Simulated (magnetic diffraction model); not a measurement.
## Solving a magnetic structure from powder neutron data: Tb₂MgFe₂O₆

Space group P1 (no. 1), a = 3.3520 Å, b = 3.4700 Å, c = 13.7750 Å, α = 88.57°, β = 89.98°, γ = 61.79°.

| site | atom | x | y | z |
| --- | --- | --- | --- | --- |
| 1a | Tb | 0.9814 | 0.9583 | 0.4760 |
| 1a | Tb | 0.9728 | 0.0785 | 0.0637 |
| 1a | Fe | 0.6504 | 0.6881 | 0.2585 |
| 1a | Fe | 0.3208 | 0.3309 | 0.7001 |
| 1a | Mg | 0.6554 | 0.7019 | 0.8780 |
| 1a | O | 0.6519 | 0.7144 | 0.0870 |
| 1a | O | 0.6520 | 0.6271 | 0.4150 |
| 1a | O | 0.3357 | 0.3409 | 0.9350 |
| 1a | O | 0.3858 | 0.2443 | 0.5617 |
| 1a | O | 0.0478 | 0.9306 | 0.7686 |
| 1a | O | 0.9916 | 0.0692 | 0.2267 |

This is a made-up structure (elements placed in a structure type, unrelaxed), so the numbers test the method and describe no known phase.

Only Tb and Fe are taken to order (form factors of Tb3+ and Fe2+); orders and moment sizes are assumed, and not adapted to the symmetry. Radiation: neutrons of λ = 1.909 Å, 3° to 35°; isotropic B of 0.52 Å² (Tb), 0.57 Å² (Fe), 0.94 Å² (Mg) and 0.85 Å² (O). The intensities are simulated: I ∝ L Σ (|F_N|² + |F_M⊥|²) for unpolarised neutrons, with F_M = 2.695 fm/μB × Σ f(s) S exp(2πi Q·r) exp(−B s²) at Q = H ± k (one set where k and −k are equivalent), only the part normal to Q counting and L = 1/(sin²θ cos θ). For collinear order S is the moment m, which repeats by lattice and centring translations R with the sign exp(−2πi k·R). Form factors are spin-only for 3d ions and dipole or tabulated for f ions, scattering lengths are Sears's of 1992, and absorption is left out. A label names one of the reflections at its angle. The strongest nuclear line in the range is 100, and lines under 0.2 are left out.

Above the ordering temperature:

```csv
2θ (°),index,I
7.95,(0 0 1),36.9
15.94,(0 0 2),16.2
24.01,(0 0 3),14.3
32.20,(0 0 4),100.0
```

Below it (cell unchanged):

| 2θ (°) | I |
| --- | --- |
| 7.95 | 4940.4 |
| 15.94 | 1828.8 |
| 24.01 | 383.9 |
| 32.20 | 370.4 |

**Question.** Find the propagation vector, then choose among these models:
A. collinear moments along [010], 8.6 μB on Tb and 3.3 μB on Fe; signs + at (0.9814, 0.9583, 0.4760), + at (0.9728, 0.0785, 0.0637), + at (0.6504, 0.6881, 0.2585), − at (0.3208, 0.3309, 0.7001)
B. collinear moments along [110], 8.6 μB on Tb and 3.3 μB on Fe; signs + at (0.9814, 0.9583, 0.4760), + at (0.9728, 0.0785, 0.0637), + at (0.6504, 0.6881, 0.2585), − at (0.3208, 0.3309, 0.7001)
C. collinear moments along [110], 8.6 μB on Tb and 3.3 μB on Fe; signs + at (0.9814, 0.9583, 0.4760), + at (0.9728, 0.0785, 0.0637), − at (0.6504, 0.6881, 0.2585), + at (0.3208, 0.3309, 0.7001)
D. collinear moments along [010], 8.6 μB on Tb and 3.3 μB on Fe; signs + at (0.9814, 0.9583, 0.4760), + at (0.9728, 0.0785, 0.0637), − at (0.6504, 0.6881, 0.2585), + at (0.3208, 0.3309, 0.7001)

No line moves, and magnetic intensity falls on nuclear lines such as the one at 7.95°, so the magnetic cell equals the chemical primitive cell: k = 0.

Magnetic intensity, observed (below minus above) and for each model:

| 2θ (°) | index | observed | A | B | C | D |
| --- | --- | --- | --- | --- | --- | --- |
| 7.95 | (0 0 1) | 4903.5 | 4903.5 | 4903.5 | 204.1 | 204.1 |
| 15.94 | (0 0 2) | 1812.5 | 1812.5 | 1812.5 | 2451.5 | 2451.5 |
| 24.01 | (0 0 3) | 369.6 | 369.6 | 369.6 | 1154.3 | 1154.3 |
| 32.20 | (0 0 4) | 270.4 | 270.4 | 270.4 | 49.1 | 49.1 |

Models A and B match alike on every line, so these data can't choose among them (such ties are often domains of one structure).

The structure used: k = (0 0 0), collinear moments along [010], 8.6 μB on Tb and 3.3 μB on Fe; signs + at (0.9814, 0.9583, 0.4760), + at (0.9728, 0.0785, 0.0637), + at (0.6504, 0.6881, 0.2585), − at (0.3208, 0.3309, 0.7001).

[Logs are printed without paths, hosts, clocks, repeated set-up lines and the standing remarks that a program may print on its own settings, such as how far it seeks lower states.]
